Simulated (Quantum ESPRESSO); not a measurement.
# W (Tungsten): phonons and their coupling to the electrons, part 2 of 3

How strong is the electron-phonon coupling in W (Tungsten)?

Quantum ESPRESSO 7.5; DFT LDA, scalar-relativistic, plane waves, PseudoDojo norm-conserving pseudopotentials.

So far. Step 2 (A probe with smearing): No gap opens on this mesh, so smearing is kept; the start stands at -9.1 GPa. Step 4 (Ground state): The cell stands at -0.011 GPa, close enough for phonons. The relaxed cell has a = 3.132 Å (conventional setting).

## (7) Phonons on a q mesh

Linear response treats each wavevector in the unit cell, with no supercell; the 4×4×4 mesh fixes the range of the force constants to be had. The change of the potential is kept for the electron-phonon matrix elements.

Input file ph.in:

```
phonons
&INPUTPH
  prefix          = 'x'
  outdir          = './tmp'
  fildyn          = 'x.dyn'
  tr2_ph          = 1.0d-18
  alpha_mix(1)    = 0.4
  nmix_ph         = 8
  ldisp           = .true.
  nq1             = 4
  nq2             = 4
  nq3             = 4
  electron_phonon = 'interpolated'
  fildvscf        = 'dvscf'
  el_ph_sigma     = 0.005
  el_ph_nsigma    = 10
/
```

Command:

```sh
OMP_NUM_THREADS=1 mpirun -n 4 ph.x -nk 4 -in ph.in > ph.out
```

Numbers of over 12 decimals in the logs are rounded to 6 here.

Output:

```text
[banners, grids, parts of the stress and lines that vanish by symmetry left out]
[banner, memory and clock lines left out]
Program PHONON v.7.5

     ./tmp/x.save/

     IMPORTANT: XC functional enforced from input :
     Exchange-correlation= PW
                           (   1   4   0   0   0   0   0)
     Any further DFT definition will be discarded
     Please, verify this is what you really want

     G-vector sticks info

     Reading collected, re-writing distributed wavefunctions in ./tmp/

     Dynamical matrices for ( 4, 4, 4)  uniform grid of q-points
     (   8 q-points):
       N         xq(1)         xq(2)         xq(3)
       1   0.000000000   0.000000000   0.000000000
       2   0.216506351   0.216506351   0.000000000
[...]
Number and degeneracy of irreps per q-point
       N         xq(1)         xq(2)         xq(3)   N irreps
       1   0.000000000   0.000000000   0.000000000       1
        3
       2   0.216506351   0.216506351   0.000000000       3
     No degeneracy
[...]
No degeneracy
[...]
No degeneracy
[...]
3
[...]
1   2
       7  -0.866025404  -0.216506351  -0.216506351       3
     No degeneracy
       8  -0.866025404  -0.866025404  -0.866025404       1
        3

     Saving dvscf to file. Distribute only q points, not irreducible representations.

     Calculation of q =    0.0000000   0.0000000   0.0000000

     phonons

     bravais-lattice index     =            0
     lattice parameter (alat)  =       5.1255  a.u.
     unit-cell volume          =     103.6561 (a.u.)^3
     number of atoms/cell      =            1
     number of atomic types    =            1
     kinetic-energy cut-off    =      70.0000  Ry
     charge density cut-off    =     280.0000  Ry
     convergence threshold     =      1.0E-18
     beta                      =       0.4000
     number of iterations used =            8
     Exchange-correlation= PW
                           (   1   4   0   0   0   0   0)

     celldm(1)=    5.12553  celldm(2)=    0.00000  celldm(3)=    0.00000
     celldm(4)=    0.00000  celldm(5)=    0.00000  celldm(6)=    0.00000

     crystal axes: (cart. coord. in units of alat)
               a(1) = ( -0.5774  0.5774  0.5774 )
               a(2) = (  0.5774 -0.5774  0.5774 )
               a(3) = (  0.5774  0.5774 -0.5774 )

     reciprocal axes: (cart. coord. in units 2 pi/alat)
               b(1) = ( -0.0000  0.8660  0.8660 )
               b(2) = (  0.8660 -0.0000  0.8660 )
               b(3) = (  0.8660  0.8660  0.0000 )

     Atoms inside the unit cell:

     Cartesian axes

     site n.  atom      mass           positions (alat units)
        1  W     183.8400   tau(    1) = (    0.00000    0.00000    0.00000  )

     Computing dynamical matrix for
                    q = (   0.0000000   0.0000000   0.0000000 )

     49 Sym.Ops. (with q -> -q+G )

     G cutoff =  186.3271  (   8247 G-vectors)     FFT grid: ( 27, 27, 27)

     number of k points=   145  Marzari-Vanderbilt smearing, width (Ry)=  0.0200

     PseudoPot. # 1 for W  read from file:
     ./pseudo/W.upf
     Pseudo is Norm-conserving + core correction, Zval = 14.0

     Mode symmetry, O_h (m-3m)  point group:

     Atomic displacements:
     There are    1 irreducible representations

     Representation     1      3 modes -  To be done

     Alpha used in Ewald sum =   2.8000

     Representation #   1 modes #   1   2   3

     Self-consistent Calculation
      iter #   1   av.it.:   7.5
      thresh= 1.000E-02 alpha_mix =  0.400 |ddv_scf|^2 =  5.110E-06
      iter #   2   av.it.:  10.3
      thresh= 2.261E-04 alpha_mix =  0.400 |ddv_scf|^2 =  6.320E-07
[...]
End of self-consistent calculation

     Convergence has been achieved

     Number of q in the star =    1
     List of q in the star:
[...]
Diagonalizing the dynamical matrix

     q = (    0.000000000   0.000000000   0.000000000 )

 **************************************************************************
     freq (    1) =       0.015708 [THz] =       0.523948 [cm-1]
     freq (    2) =       0.015708 [THz] =       0.523948 [cm-1]
     freq (    3) =       0.015708 [THz] =       0.523948 [cm-1]
 **************************************************************************

     Mode symmetry, O_h (m-3m)  point group:

     freq (   1-   3) =          0.5  [cm-1]   --> T_1u G_15  G_4- I
     Electron-phonon interaction  ...

     [... narrower broadenings left out ...]
     Gaussian Broadening:   0.020 Ry, ngauss=   0
     DOS =  3.369661 states/spin/Ry/Unit Cell at Ef= 23.005637 eV
     lambda(    1)=  0.0000   gamma=    0.01 GHz
     lambda(    2)=  0.0000   gamma=    0.00 GHz
     lambda(    3)=  0.0000   gamma=    0.01 GHz
     [... wider broadenings left out ...]

     Number of q in the star =    1
     List of q in the star:
[...]
Calculation of q =    0.2165064   0.2165064   0.0000000
     [... set-up and bands at k+q left out ...]

     Mode symmetry, C_2v (mm2)  point group:

     Atomic displacements:
     There are    3 irreducible representations

     Representation     1      1 modes -  To be done

[...]
Message from routine init_vloc:
     Interpolation table for Vloc re-allocated

     Alpha used in Ewald sum =   2.8000

     Representation #   1 mode #   1

     Self-consistent Calculation

[...]
[... iterations left out ...]
[...]
End of self-consistent calculation

     Convergence has been achieved

     Representation #   2 mode #   2

[...]
[... iterations left out ...]
[...]
Convergence has been achieved

[...]
Convergence has been achieved

[...]
Diagonalizing the dynamical matrix

     q = (    0.216506351   0.216506351   0.000000000 )

[...]
freq (    1) =       3.041076 [THz] =     101.439375 [cm-1]
     freq (    2) =       3.060758 [THz] =     102.095891 [cm-1]
     freq (    3) =       4.983570 [THz] =     166.233996 [cm-1]
[...]
Mode symmetry, C_2v (mm2)  point group:

     freq (   1-   1) =        101.4  [cm-1]   --> B_2  D_4  S_4
     freq (   2-   2) =        102.1  [cm-1]   --> B_1  D_3  S_3
     freq (   3-   3) =        166.2  [cm-1]   --> A_1  D_1  S_1
     Electron-phonon interaction  ...

     [... narrower broadenings left out ...]
     Gaussian Broadening:   0.020 Ry, ngauss=   0
     DOS =  3.369661 states/spin/Ry/Unit Cell at Ef= 23.005637 eV
     lambda(    1)=  0.0600   gamma=    1.79 GHz
     lambda(    2)=  0.1069   gamma=    3.22 GHz
     lambda(    3)=  0.0832   gamma=    6.65 GHz
     [... wider broadenings left out ...]

[...]
[... set-up and bands at k+q left out ...]

     Mode symmetry, D_2h (mmm)  point group:

[...]
Convergence has been achieved

[...]
Convergence has been achieved

[...]
Convergence has been achieved

[...]
q = (   -0.433012702  -0.433012702   0.000000000 )

[...]
freq (    1) =       4.100513 [THz] =     136.778399 [cm-1]
     freq (    2) =       4.541871 [THz] =     151.500507 [cm-1]
     freq (    3) =       6.849954 [THz] =     228.489865 [cm-1]
[...]
Mode symmetry, D_2h (mmm)  point group:

     freq (   1-   1) =        136.8  [cm-1]   --> B_1u
     freq (   2-   2) =        151.5  [cm-1]   --> B_2u
     freq (   3-   3) =        228.5  [cm-1]   --> B_3u
[...]
lambda(    1)=  0.6753   gamma=   36.54 GHz
     lambda(    2)=  0.0533   gamma=    3.54 GHz
     lambda(    3)=  0.0869   gamma=   13.12 GHz
[...]
Mode symmetry, C_s (m)     point group:

[...]
Convergence has been achieved

[...]
Convergence has been achieved

[...]
Convergence has been achieved

[...]
q = (    0.433012702   0.216506351   0.216506351 )

[...]
freq (    1) =       4.552651 [THz] =     151.860081 [cm-1]
     freq (    2) =       5.114454 [THz] =     170.599807 [cm-1]
     freq (    3) =       6.084195 [THz] =     202.946893 [cm-1]
[...]
Mode symmetry, C_s (m)     point group:

     freq (   1-   1) =        151.9  [cm-1]   --> A'
     freq (   2-   2) =        170.6  [cm-1]   --> A''
     freq (   3-   3) =        202.9  [cm-1]   --> A'
[...]
lambda(    1)=  0.0997   gamma=    6.65 GHz
     lambda(    2)=  0.0645   gamma=    5.43 GHz
     lambda(    3)=  0.0644   gamma=    7.67 GHz
[...]
Mode symmetry, T_d (-43m)  point group:

[...]
Representation #   1 modes #   1   2   3

[...]
Convergence has been achieved

[...]
q = (    0.433012702   0.433012702   0.433012702 )

[...]
freq (    1) =       5.465977 [THz] =     182.325361 [cm-1]
     freq (    2) =       5.465977 [THz] =     182.325361 [cm-1]
     freq (    3) =       5.465977 [THz] =     182.325361 [cm-1]
[...]
Mode symmetry, T_d (-43m)  point group:

     freq (   1-   3) =        182.3  [cm-1]   --> T_2  G_15 P_4
[...]
lambda(    1)=  0.0900   gamma=    8.65 GHz
     lambda(    2)=  0.0899   gamma=    8.65 GHz
     lambda(    3)=  0.0900   gamma=    8.65 GHz
[...]
Mode symmetry, C_4v (4mm)  point group:

[...]
Convergence has been achieved

     Representation #   2 modes #   2   3

[...]
Convergence has been achieved

[...]
q = (    0.000000000   0.000000000   0.433012702 )

[...]
freq (    1) =       4.056717 [THz] =     135.317515 [cm-1]
     freq (    2) =       4.056717 [THz] =     135.317515 [cm-1]
     freq (    3) =       5.989032 [THz] =     199.772609 [cm-1]
[...]
Mode symmetry, C_4v (4mm)  point group:

     freq (   1-   2) =        135.3  [cm-1]   --> E    G_5 D_5
     freq (   3-   3) =        199.8  [cm-1]   --> A_1  G_1 D_1
[...]
lambda(    1)=  0.1593   gamma=    8.43 GHz
     lambda(    2)=  0.1611   gamma=    8.53 GHz
     lambda(    3)=  0.1506   gamma=   17.38 GHz
[...]
Calculation of q =   -0.8660254  -0.2165064  -0.2165064
     [... set-up and bands at k+q left out ...]

     Mode symmetry, C_2v (mm2)  point group:

     Atomic displacements:
     There are    3 irreducible representations

[...]
Representation     3      1 modes -  To be done

     Alpha used in Ewald sum =   2.8000

[...]
Convergence has been achieved

     Representation #   2 mode #   2

[...]
Convergence has been achieved

     Representation #   3 mode #   3

     Self-consistent Calculation

[...]
[... iterations left out ...]
[...]
End of self-consistent calculation

     Convergence has been achieved

[...]
Diagonalizing the dynamical matrix

     q = (   -0.866025404  -0.216506351  -0.216506351 )

[...]
freq (    1) =       4.744673 [THz] =     158.265239 [cm-1]
     freq (    2) =       5.455595 [THz] =     181.979076 [cm-1]
     freq (    3) =       6.281649 [THz] =     209.533263 [cm-1]
[...]
Mode symmetry, C_2v (mm2)  point group:

     freq (   1-   1) =        158.3  [cm-1]   --> B_1  D_3  S_3
     freq (   2-   2) =        182.0  [cm-1]   --> A_1  D_1  S_1
     freq (   3-   3) =        209.5  [cm-1]   --> B_2  D_4  S_4
     Electron-phonon interaction  ...

     [... narrower broadenings left out ...]
     Gaussian Broadening:   0.020 Ry, ngauss=   0
     DOS =  3.369661 states/spin/Ry/Unit Cell at Ef= 23.005637 eV
     lambda(    1)=  0.3125   gamma=   22.64 GHz
     lambda(    2)=  0.1170   gamma=   11.20 GHz
     lambda(    3)=  0.0370   gamma=    4.69 GHz
     [... wider broadenings left out ...]

[...]
Calculation of q =   -0.8660254  -0.8660254  -0.8660254
     [... set-up and bands at k+q left out ...]

     Mode symmetry, O_h (m-3m)  point group:

     Atomic displacements:
     There are    1 irreducible representations

     Representation     1      3 modes -  To be done

     Message from routine init_vloc:
     Interpolation table for Vloc re-allocated

     Alpha used in Ewald sum =   2.8000

     Representation #   1 modes #   1   2   3

     Self-consistent Calculation

      iter #   1   av.it.:   8.3
      thresh= 1.000E-02 alpha_mix =  0.400 |ddv_scf|^2 =  3.768E-05

      [... iterations left out ...]
      iter #   9   av.it.:  11.5
      thresh= 7.434E-10 alpha_mix =  0.400 |ddv_scf|^2 =  1.781E-19

     End of self-consistent calculation

     Convergence has been achieved

     Number of q in the star =    1
     List of q in the star:
          1  -0.866025404  -0.866025404  -0.866025404

     Diagonalizing the dynamical matrix

     q = (   -0.866025404  -0.866025404  -0.866025404 )

 **************************************************************************
     freq (    1) =       5.484876 [THz] =     182.955779 [cm-1]
     freq (    2) =       5.484876 [THz] =     182.955779 [cm-1]
     freq (    3) =       5.484876 [THz] =     182.955779 [cm-1]
 **************************************************************************

     Mode symmetry, O_h (m-3m)  point group:

     freq (   1-   3) =        183.0  [cm-1]   --> T_1u G_15  G_4-
     Electron-phonon interaction  ...

     [... narrower broadenings left out ...]
     Gaussian Broadening:   0.020 Ry, ngauss=   0
     DOS =  3.369661 states/spin/Ry/Unit Cell at Ef= 23.005637 eV
     lambda(    1)=  0.1650   gamma=   15.97 GHz
     lambda(    2)=  0.1616   gamma=   15.64 GHz
     lambda(    3)=  0.1747   gamma=   16.91 GHz
     [... wider broadenings left out ...]

     Number of q in the star =    1
     List of q in the star:
          1  -0.866025404  -0.866025404  -0.866025404


[key lines of the parts left out:]
the Fermi energy is    23.0036 ev
```

The job ended after 47 min (4 MPI ranks of Arm Neoverse V1, shared host).

This step gave:

```yaml
largest_acoustic_frequency_at_the_zone_centre_before_the_sum_rule: 0.52 cm⁻¹
lowest_mode_on_the_q_mesh_acoustic_ones_at_the_zone_centre_apart: 101.4 cm⁻¹
```

Frequencies (cm⁻¹) at each irreducible wavevector; negative means imaginary. Frequencies by wavevector:

| q (fractions) | star | mode 1 | mode 2 | mode 3 |
| --- | --- | --- | --- | --- |
| 0 0 0 | 1 | 0.52 | 0.52 | 0.52 |
| 0 0 0.25 | 12 | 101.4 | 102.1 | 166.2 |
| 0 0 -0.5 | 6 | 136.8 | 151.5 | 228.5 |
| 0 0.25 0.25 | 24 | 151.9 | 170.6 | 202.9 |
| 0.25 0.25 0.25 | 2 | 182.3 | 182.3 | 182.3 |
| 0.25 0.25 -0.25 | 6 | 135.3 | 135.3 | 199.8 |
| 0.25 -0.5 -0.5 | 12 | 158.3 | 182 | 209.5 |
| -0.5 -0.5 -0.5 | 1 | 183 | 183 | 183 |

Couplings of single modes at a Gaussian broadening of 0.02 Ry, as ph.x prints them; it sets λ to zero for modes under 20 cm⁻¹. Mode couplings:

| q (fractions) | mode | frequency (cm⁻¹) | λ | linewidth γ (GHz) |
| --- | --- | --- | --- | --- |
| 0 0 0.25 | 1 | 101.4 | 0.06 | 1.79 |
| 0 0 0.25 | 2 | 102.1 | 0.1069 | 3.22 |
| 0 0 0.25 | 3 | 166.2 | 0.0832 | 6.65 |
| 0 0 -0.5 | 1 | 136.8 | 0.6753 | 36.54 |
| 0 0 -0.5 | 2 | 151.5 | 0.0533 | 3.54 |
| 0 0 -0.5 | 3 | 228.5 | 0.0869 | 13.12 |
| 0 0.25 0.25 | 1 | 151.9 | 0.0997 | 6.65 |
| 0 0.25 0.25 | 2 | 170.6 | 0.0645 | 5.43 |
| 0 0.25 0.25 | 3 | 202.9 | 0.0644 | 7.67 |
| 0.25 0.25 0.25 | 1 | 182.3 | 0.09 | 8.65 |
| 0.25 0.25 0.25 | 2 | 182.3 | 0.0899 | 8.65 |
| 0.25 0.25 0.25 | 3 | 182.3 | 0.09 | 8.65 |
| 0.25 0.25 -0.25 | 1 | 135.3 | 0.1593 | 8.43 |
| 0.25 0.25 -0.25 | 2 | 135.3 | 0.1611 | 8.53 |
| 0.25 0.25 -0.25 | 3 | 199.8 | 0.1506 | 17.38 |
| 0.25 -0.5 -0.5 | 1 | 158.3 | 0.3125 | 22.64 |
| 0.25 -0.5 -0.5 | 2 | 182 | 0.117 | 11.2 |
| 0.25 -0.5 -0.5 | 3 | 209.5 | 0.037 | 4.69 |
| -0.5 -0.5 -0.5 | 1 | 183 | 0.165 | 15.97 |
| -0.5 -0.5 -0.5 | 2 | 183 | 0.1616 | 15.64 |
| -0.5 -0.5 -0.5 | 3 | 183 | 0.1747 | 16.91 |

The acoustic modes at Γ come out as far as 0.5 cm⁻¹ from zero, where they should vanish, a small numerical error.

## (8) Fourier transform to real space

The dynamical matrices of the mesh are Fourier-transformed to force constants in real space.

Input file q2r.in:

```
&INPUT
  fildyn = 'x.dyn'
  zasr   = 'crystal'
  flfrc  = 'x.fc'
  la2F   = .true.
/
```

Command:

```sh
q2r.x < q2r.in > q2r.out
```

Output:

```text
[banners, grids, parts of the stress and lines that vanish by symmetry left out]
[banner, memory and clock lines left out]
Program Q2R v.7.5

  reading grid info from file x.dyn0

  reading force constants from file x.dyn1
  Dielectric Tensor not found
  nqs=            1
 q=   0.00000000  0.00000000  0.00000000
  reading force constants from file x.dyn2
  nqs=           12
 q=   0.21650635  0.21650635 -0.00000000
[...]
reading force constants from file x.dyn7
  nqs=           12
[...]
q=  -0.21650635  0.21650635  0.86602540
  reading force constants from file x.dyn8
  nqs=            1
 q=  -0.86602540 -0.86602540 -0.86602540

      q-space grid ok, #points =   64

      fft-check success (sum of imaginary terms < 10^-12)

   Preparing gamma for a2F

 Broadening =      0.005
      q-space grid ok, #points =   64

      fft-check success (sum of imaginary terms < 10^-12)

 Broadening =      0.010
[...]
Broadening =      0.045
      q-space grid ok, #points =   64

      fft-check success (sum of imaginary terms < 10^-12)

 Broadening =      0.050
      q-space grid ok, #points =   64

      fft-check success (sum of imaginary terms < 10^-12)
```

It took 0.48 s on 1 thread.

## (9) Interpolated phonon bands

From the force constants any wavevector is cheap; points of the mesh come back as solved, but for the sum rule and, in polar crystals, the LO-TO term at Γ; the rest is interpolation.

Input file matdyn.in:

```
&INPUT
  asr              = 'crystal'
  flfrc            = 'x.fc'
  flfrq            = 'x.freq'
  flvec            = 'x.modes'
  q_in_band_form   = .true.
  q_in_cryst_coord = .true.
/
8
  0.0000000   0.0000000   0.0000000  12  ! GAMMA
  0.5000000  -0.5000000   0.5000000  12  ! H
  0.0000000  -0.0000000   0.5000000  12  ! N
  0.0000000   0.0000000   0.0000000  12  ! GAMMA
  0.2500000   0.2500000   0.2500000  12  ! P
  0.5000000  -0.5000000   0.5000000   1  ! H
  0.2500000   0.2500000   0.2500000  12  ! P
  0.0000000  -0.0000000   0.5000000   1  ! N
```

Command:

```sh
matdyn.x -in matdyn.in > matdyn.out
```

Output:

```text
[banner, memory and clock lines left out]
Program MATDYN v.7.5

 mass for atomic type   1 not given; uses mass from file x.fc
 Norm of the difference between old and new effective charges:    0.000000

 Norm of the difference between old and new force-constants:   8.27054e-07

     Message from routine matdyn:
     Z* not found in file x.fc, TO-LO splitting at q=0 will be absent!
     Message from routine matdyn:
     Z* not found in file x.fc, TO-LO splitting at q=0 will be absent!

Note: The following floating-point exceptions are signalling: IEEE_UNDERFLOW_FLAG
```

Run time: 0.47 s. Hardware: 1 thread.

This step gave:

- lowest frequency on the path: 0 cm⁻¹
- mean frequency: 163.2 cm⁻¹
- Debye temperature (second moment): 311 K
- logarithmic mean frequency: 158.1 cm⁻¹

Matdyn.x, sum rule crystal. The phonon branches at the labelled points (cm⁻¹):

| point | branch 1 | branch 2 | branch 3 |
| --- | --- | --- | --- |
| Γ | 0 | 0 | 0 |
| halfway | 135 | 135 | 200 |
| H | 183 | 183 | 183 |
| halfway | 158 | 182 | 210 |
| N | 137 | 152 | 228 |
| halfway | 101 | 102 | 166 |
| Γ | 0 | 0 | 0 |
| halfway | 132 | 132 | 175 |
| P | 182 | 182 | 182 |
| halfway | 168 | 196 | 196 |
| H | 183 | 183 | 183 |
| jump to P | 182 | 182 | 182 |
| halfway | 165 | 166 | 208 |
| N | 137 | 152 | 228 |

The phonon branches as a text plot (rows in cm⁻¹):

```
    224 |                 *****                                **
    214 |       **       *     *                              *
    205 |         *     *       *                            *
    195 |      *   *   *                     **    *****    *
    186 |           ******                  *  ****     ****
    176 |     *    *  **                   *  ** *    ***  ***
    167 |         *     * **     *           *    ****       *
    157 |    *   *       *  *             *                   **
    148 |       *         ** **   *         *                  **
    138 |      *            ****         *                      *
    129 |                      **          *
    119 |   * *                 *  *
    109 |                               * *
    100 |    *                   *
     90 |                         *      *
     81 |  **
     71 |                          *   **
     62 |                           *
     52 |  *
     43 | *                            *
     33 |                           **
     24 | *
     14 |                            *
      5 |*                            *
         Γ           H       N        Γ         P        H|P    N
```

Lowest modes at the softest wavevector of the mesh; phase exp(i q.(R + tau)). Modes at q = (0.000, 0.000, 0.250):

| mode | frequency (cm⁻¹) |
| --- | --- |
| 1 | 101.4 |
| 2 | 102.1 |
| 3 | 166.2 |

Displacements in mode 1 (101.4 cm⁻¹), the largest set to 1, in the home cell:
```
W1  0.00 0.00 1.00
```

Displacements in mode 2 (102.1 cm⁻¹), the largest set to 1, in the home cell:
```
W1   1.00 -1.00  0.00
```

Force constants by pair (phonopy on the run's constants); pairs near half the supercell's span include their periodic images. Pair force constants, by row:

| atom | neighbour | distance (Å) | third of the trace (eV/Å²) | along the pair's line (eV/Å²) |
| --- | --- | --- | --- | --- |
| W1 | itself | 0 | 18.9 | – |
| W1 | W | 2.712 | -1.488 | -3.646 |
| W1 | W | 3.132 | -0.9819 | -3.202 |
| W1 | W | 4.429 | -0.1441 | -0.2608 |
| W1 | W | 5.194 | 0.0247 | 0.1122 |
| W1 | W | 5.425 | 0.0176 | -0.3686 |
| W1 | W | 6.264 | -0.0923 | -0.433 |
| W1 | W | 7.003 | 0.0403 | 0.0522 |

Harmonic mean-square displacement, third of the trace. Mean-square displacements:

| T (K) | W1 U_eq (Å²) |
| --- | --- |
| 0 | 6.10e-4 |
| 100 | 8.50e-4 |
| 300 | 0.00202 |
| 600 | 0.00393 |

Mode patterns, pair constants, displacements and means over the zone were worked out by phonopy from the force constants of q2r.x.

All branches are real along the path.

(Part 2 of 3 ends here.)

[Host names and launcher messages were left out of these logs when they were recorded.]

[Logs are printed without paths, hosts, clocks, repeated set-up lines and the standing remarks that a program may print on its own settings, such as how far it seeks lower states.]

[Hosts, paths, dates, database ids (printed as entryN), source tags and the programs' standing remarks are cut or masked in the printed files.]
